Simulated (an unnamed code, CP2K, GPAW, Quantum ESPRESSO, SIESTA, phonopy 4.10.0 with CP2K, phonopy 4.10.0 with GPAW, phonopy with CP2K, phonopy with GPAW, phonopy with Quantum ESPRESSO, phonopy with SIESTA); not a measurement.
# Rb3SeI (Pm-3m): zone-centre modes from displaced atoms, part 2 of 2

Aim: the zone-centre modes of Rb3SeI (Pm-3m) from the forces on displaced atoms, in more than one program.

Quantum ESPRESSO 7.5; DFT LDA, plane waves, GBRV ultrasoft pseudopotentials (first level; the others are named where they enter).

So far, highest optical zone-centre mode (no LO-TO term) (cm⁻¹): step 5 (force constants by phonopy, Quantum ESPRESSO LDA (own cell)) 158; step 8 (force constants by phonopy, SIESTA LDA DZP (own cell)) 175.

The structure was built from a prototype and need not be the compound's stable phase.

## (10) Forces on displaced atoms, GPAW LDA dzp

Atomic orbitals (dzp) on a grid make a smaller and less complete basis than plane waves.

This step: DFT LDA, scalar-relativistic, numerical atomic orbitals (dzp), GPAW PAW setups (GPAW 26.7.0).

Input file forces.py:

```python
import os
import numpy as np
from ase.io import read, write
from gpaw import GPAW, FermiDirac
from glob import glob
from ase.parallel import parprint, world

def calculator(label):
    return GPAW(mode='lcao', basis='dzp', h=0.14, xc='LDA', kpts={'size': (4, 4, 4), 'gamma': True},
                occupations=FermiDirac(0.01), convergence={'density': 1e-7}, maxiter=200, txt=label + '.txt')

forces = []
for name in sorted(glob('POSCAR-*')):
    atoms = read(name, format='vasp')
    atoms.calc = calculator(name.replace('POSCAR', 'disp'))
    forces.append(atoms.get_forces())
    parprint(name, 'energy', round(atoms.get_potential_energy(), 6), 'eV  largest force', round(float(abs(forces[-1]).max()), 5), 'eV/A', flush=True)
if world.rank == 0:
    np.save('forces.npy', np.array(forces))
```

Input file POSCAR:

```
I  Se Rb
 1.0000000000000000
     6.2912955000000021    0.0000000000000000    0.0000000000000000
     0.0000000000000000    6.2912955000000021    0.0000000000000000
     0.0000000000000000    0.0000000000000000    6.2912955000000021
 I   Se  Rb 
   1   1   3
Direct
  0.0000000000000000  0.0000000000000000  0.0000000000000000
  0.5000000000000000  0.5000000000000000  0.5000000000000000
  0.5000000000000000  0.5000000000000000  0.0000000000000000
  0.5000000000000000  0.0000000000000000  0.5000000000000000
  0.0000000000000000  0.5000000000000000  0.5000000000000000
```

Input file displace.py:

```python
import phonopy
from phonopy.interface.calculator import read_crystal_structure, write_supercells_with_displacements

cell, info = read_crystal_structure('POSCAR', interface_mode='vasp')
ph = phonopy.Phonopy(cell, supercell_matrix=[1, 1, 1], primitive_matrix='P')
ph.generate_displacements(distance=0.02)
write_supercells_with_displacements('vasp', ph.supercell, ph.supercells_with_displacements)
ph.save('phonopy_disp.yaml')
print(len(ph.supercells_with_displacements), 'displaced supercells of', len(ph.supercell), 'atoms')
```

Started as:

```sh
$ python displace.py
$ mpirun -n 4 gpaw python forces.py
```

Hardware: 4 MPI ranks of Arm Neoverse V2, shared host.

Worked out from the results:

| Item | Value |
| --- | --- |
| net force left over, by displaced cell | 0.00716, 0.02034, 9.30e-4 eV/Å |

The largest force components lie between 0.0078 and 0.10 eV/Å. The forces don't sum to zero: up to 0.020 eV/Å is left over, a ripple of the grid that the frequencies inherit.

## (11) From forces to phonons, GPAW LDA dzp

Input file phonons.py:

```python
import numpy as np
import phonopy

ph = phonopy.load('phonopy_disp.yaml', produce_fc=False, is_nac=False)
f = np.load('forces.npy')
ph.forces = f - f.mean(axis=1, keepdims=True)
ph.produce_force_constants()
ph.symmetrize_force_constants()
ph.run_qpoints([[0, 0, 0]])
print('THz', np.round(ph.qpoints.frequencies[0], 3))
ph.set_irreps([0, 0, 0], degeneracy_tolerance=0.05)
ph.show_irreps()
```

Started as:

```sh
$ python phonons.py
```

Numbers from this step:

```yaml
highest_optical_zone_centre_mode_no_lo_to_term: 184.7 cm⁻¹
lowest_optical_zone_centre_mode: -54.23 cm⁻¹
```

No LO-TO term; unit eigenvectors of the mass-weighted matrix. Modes at Γ, with each element's share of the kinetic energy (negative means imaginary):

```
mode  frequency (cm⁻¹)  symmetry  I %  Se %  Rb %
   1             -54.2       T2u    0     0   100
   2             -54.2       T2u    0     0   100
   3             -54.2       T2u    0     0   100
   4             -37.1       T1u   60     0    40
   5             -37.1       T1u   60     0    40
   6             -37.1       T1u   60     0    40
   7               0.0       T1u   27    17    55
   8               0.0       T1u   27    17    55
   9               0.0       T1u   27    17    55
  10              40.0       T1u   12    41    47
  11              40.0       T1u   12    41    47
  12              40.0       T1u   12    41    47
  13             184.7       T1u    0    42    58
  14             184.7       T1u    0    42    58
  15             184.7       T1u    0    42    58
```

The highest optical mode goes from 158 cm⁻¹ in the first level to 185 cm⁻¹ in the same cell.

## (12) The two compared: Quantum ESPRESSO LDA GBRV ultrasoft 40 (own cell) and GPAW LDA dzp

Worked out from the results:

| Property | Result |
| --- | --- |
| root-mean-square difference | 18.54 cm⁻¹ |
| largest difference | 26.61 cm⁻¹ |

Optical modes, paired by symmetry label. Frequencies side by side, by row:

```
q (reciprocal lattice)  mode  Quantum ESPRESSO LDA GBRV ultrasoft 40 (own cell) (cm⁻¹)  GPAW LDA dzp (cm⁻¹)
                 0 0 0     1                                                    -38.37               -37.06
                 0 0 0     2                                                    -38.37               -37.06
                 0 0 0     3                                                    -38.37               -37.06
                 0 0 0     4                                                    -28.92               -54.23
                 0 0 0     5                                                    -28.92               -54.23
                 0 0 0     6                                                    -28.92               -54.23
                 0 0 0    10                                                     44.99                40.01
                 0 0 0    11                                                     44.99                40.01
                 0 0 0    12                                                     44.99                40.01
                 0 0 0    13                                                     158.1                184.7
                 0 0 0    14                                                     158.1                184.7
                 0 0 0    15                                                     158.1                184.7
```

The largest difference on the solved modes is 26.6 cm⁻¹, 17 % of the first level's highest frequency, on a mode that goes from 158 to 185 cm⁻¹.

## (13) Displaced cells, CP2K GFN1-xTB

Extended tight binding keeps a minimal basis and fitted matrix elements, to save cost against DFT; its parameters were fitted to molecules.

This step: GFN1-xTB tight binding, periodic (CP2K 2026.2).

Input file forces.py:

```python
import os
import numpy as np
from ase.io import read, write
from ase.calculators.cp2k import CP2K
from glob import glob

INP = '''&FORCE_EVAL
 &DFT
  &QS
   METHOD xTB
   EPS_DEFAULT 1E-12
   &XTB
    GFN_TYPE 1
    DO_EWALD T
    CHECK_ATOMIC_CHARGES F
   &END
  &END
  &POISSON
   &EWALD
    EWALD_TYPE SPME
    ALPHA 1.0
    GMAX 75
   &END
  &END
  &KPOINTS
   SCHEME MONKHORST-PACK 4 4 4
   GAMMA_CENTERED T
  &END
  &SCF
   EPS_SCF 1E-6
   SCF_GUESS ATOMIC
   ADDED_MOS 10
   &DIAGONALIZATION
   &END
   &MIXING
    METHOD BROYDEN_MIXING
    ALPHA 0.2
    NBUFFER 10
   &END
   &SMEAR
    METHOD FERMI_DIRAC
    ELECTRONIC_TEMPERATURE 300
   &END
  &END
 &END
&END'''

def calculator(label):
    return CP2K(command='mpirun -n 4 cp2k.psmp -s', label=label, xc=None, basis_set=None, basis_set_file=None, potential_file=None,
                pseudo_potential=None, cutoff=None, max_scf=200, poisson_solver=None, stress_tensor=False, print_level='MEDIUM', inp=INP)

forces = []
for name in sorted(glob('POSCAR-*')):
    atoms = read(name, format='vasp')
    atoms.calc = calculator(name.replace('POSCAR', 'disp'))
    forces.append(atoms.get_forces())
    print(name, 'energy', round(atoms.get_potential_energy(), 6), 'eV  largest force', round(float(abs(forces[-1]).max()), 5), 'eV/A', flush=True)
    atoms.calc.close()
np.save('forces.npy', np.array(forces))
```

POSCAR is that of step 10.

displace.py, as its differences from that of step 10:

```diff
@@ -5,3 +5,3 @@
 ph = phonopy.Phonopy(cell, supercell_matrix=[1, 1, 1], primitive_matrix='P')
-ph.generate_displacements(distance=0.02)
+ph.generate_displacements(distance=0.03)
 write_supercells_with_displacements('vasp', ph.supercell, ph.supercells_with_displacements)
```

Started as:

```sh
$ python displace.py
$ python forces.py
```

Worked out from the results:

```
net force left over, by displaced cell : 0, 0, 0 eV/Å
```

The largest force components lie between 0.0053 and 0.15 eV/Å.

## (14) From forces to phonons, CP2K GFN1-xTB

phonons.py is that of step 11.

Started as:

```sh
$ python phonons.py
```

Worked out from the results:

* highest optical zone-centre mode (no LO-TO term): 151.6 cm⁻¹
* lowest optical zone-centre mode: 10.91 cm⁻¹

No LO-TO term; unit eigenvectors of the mass-weighted matrix. Modes at Γ, with each element's share of the kinetic energy:

```
mode  frequency (cm⁻¹)  symmetry  I %  Se %  Rb %
   1               0.0       T1u   27    17    55
   2               0.0       T1u   27    17    55
   3               0.0       T1u   27    17    55
   4              10.9       T1u   72     6    21
   5              10.9       T1u   72     6    21
   6              10.9       T1u   72     6    21
   7              65.0       T2u    0     0   100
   8              65.0       T2u    0     0   100
   9              65.0       T2u    0     0   100
  10              91.8       T1u    0     6    94
  11              91.8       T1u    0     6    94
  12              91.8       T1u    0     6    94
  13             151.6       T1u    0    71    29
  14             151.6       T1u    0    70    29
  15             151.6       T1u    0    71    29
```

Displacements in mode 9 (65.0 cm⁻¹), the largest set to 1:
```
I1   0.00  0.00  0.00
Se2  0.00  0.00  0.00
Rb3  0.05  1.00  0.00
Rb4 -0.05  0.00 -0.28
Rb5  0.00 -1.00  0.28
```

Displacements in mode 12 (91.8 cm⁻¹), the largest set to 1:
```
I1   0.00  0.05 -0.06
Se2  0.00 -0.28  0.35
Rb3  0.00  0.50  1.00
Rb4  0.00 -0.81 -0.62
Rb5  0.00  0.50 -0.62
```

The highest optical mode goes from 158 cm⁻¹ in the first level to 152 cm⁻¹ in the same cell, which was relaxed with LDA and not with GFN1-xTB. The imaginary modes of the first level are gone.

## (15) The two compared: Quantum ESPRESSO LDA GBRV ultrasoft 40 (own cell) and CP2K GFN1-xTB

Numbers from this step:

- root-mean-square difference: 58.05 cm⁻¹
- largest difference: 93.92 cm⁻¹

Optical modes, paired by symmetry label. Frequencies side by side, by row:

```
q (reciprocal lattice)  mode  Quantum ESPRESSO LDA GBRV ultrasoft 40 (own cell) (cm⁻¹)  CP2K GFN1-xTB (cm⁻¹)
                 0 0 0     1                                                    -38.37                 10.91
                 0 0 0     2                                                    -38.37                 10.91
                 0 0 0     3                                                    -38.37                 10.91
                 0 0 0     4                                                    -28.92                    65
                 0 0 0     5                                                    -28.92                    65
                 0 0 0     6                                                    -28.92                    65
                 0 0 0    10                                                     44.99                 91.76
                 0 0 0    11                                                     44.99                 91.76
                 0 0 0    12                                                     44.99                 91.76
                 0 0 0    13                                                     158.1                 151.6
                 0 0 0    14                                                     158.1                 151.6
                 0 0 0    15                                                     158.1                 151.6
```

The largest difference on the solved modes is 93.9 cm⁻¹, 59 % of the first level's highest frequency, on a mode that goes from 29i to 65 cm⁻¹.

## (16) The ladder

Results are set side by side.

Optical modes at the zone centre, no LO-TO term. Levels:

```
                                            level  volume (Å³/atom)  highest (cm⁻¹)  median (cm⁻¹)  lowest optical (cm⁻¹)  imaginary modes
Quantum ESPRESSO LDA GBRV ultrasoft 40 (own cell)              49.8           158.1              8                  -38.4                6
                        SIESTA LDA DZP (own cell)             52.19           175.2           11.3                  -54.2                6
                                     GPAW LDA dzp              49.8           184.7            1.5                  -54.2                6
                                    CP2K GFN1-xTB              49.8           151.6           78.4                   10.9                0
```

The highest mode spans 151.6 to 184.7 cm⁻¹ over the rows.

## (17) Outcome

```json
{
 "space group after relaxation": "Pm-3m",
 "highest and lowest optical mode, Quantum ESPRESSO LDA GBRV ultrasoft 40 (own cell)": "158 and -38 cm⁻¹",
 "highest and lowest optical mode, SIESTA LDA DZP (own cell)": "175 and -54 cm⁻¹",
 "highest and lowest optical mode, GPAW LDA dzp": "185 and -54 cm⁻¹",
 "highest and lowest optical mode, CP2K GFN1-xTB": "152 and 11 cm⁻¹",
 "highest optical zone-centre mode (no LO-TO term) (first level)": "158.1 cm⁻¹"
}
```

**Reading.** With Quantum ESPRESSO LDA the optical modes of Rb3SeI at the zone centre run from 38i to 158 cm⁻¹, so the structure is a saddle point at this level. Without the LO-TO term the highest polar mode is the transverse one. In the first level's cell, GPAW LDA dzp misses Quantum ESPRESSO LDA GBRV ultrasoft 40 by 12 %, and CP2K GFN1-xTB, the farthest, misses it by 37 % of its highest frequency (root mean square). Each in its own relaxed cell, SIESTA LDA DZP misses Quantum ESPRESSO LDA GBRV ultrasoft 40 by 10 % of its highest frequency (root mean square). Of the further levels SIESTA LDA DZP (own cell) and GPAW LDA dzp stand closest, 5.7 % apart by the same measure, nearer to each other than either is to the first. Imaginary modes count as negative numbers here; near zero a small change of the force constants moves a frequency far, so these shares overstate differences in soft modes and another measure could rank the levels otherwise. The forces of GPAW LDA dzp don't sum to zero, a ripple of the grid, which takes part in the differences above. Only Quantum ESPRESSO LDA GBRV ultrasoft 40 (own cell), SIESTA LDA DZP (own cell) and GPAW LDA dzp have imaginary modes at the zone centre. No LO-TO term was added to the displaced-cell results, so polar modes near Γ lack their splitting. Fitted and semiempirical models are trusted only near the systems that they were fitted to. These are harmonic frequencies at zero temperature: anharmonic shifts and linewidths and thermal expansion are left out. Spin-orbit coupling is left out, which can matter for the heavy elements here. The unnamed code's run uses PAW files made for PBE under another functional. The structure is a hypothetical one, built on a prototype.

[Host names and launcher messages were left out of these logs when they were recorded.]

[Logs are printed without paths, hosts, clocks, repeated set-up lines and the standing remarks that a program may print on its own settings, such as how far it seeks lower states.]

[Hosts, paths, dates, database ids (printed as entryN), source tags and the programs' standing remarks are cut or masked in the printed files.]
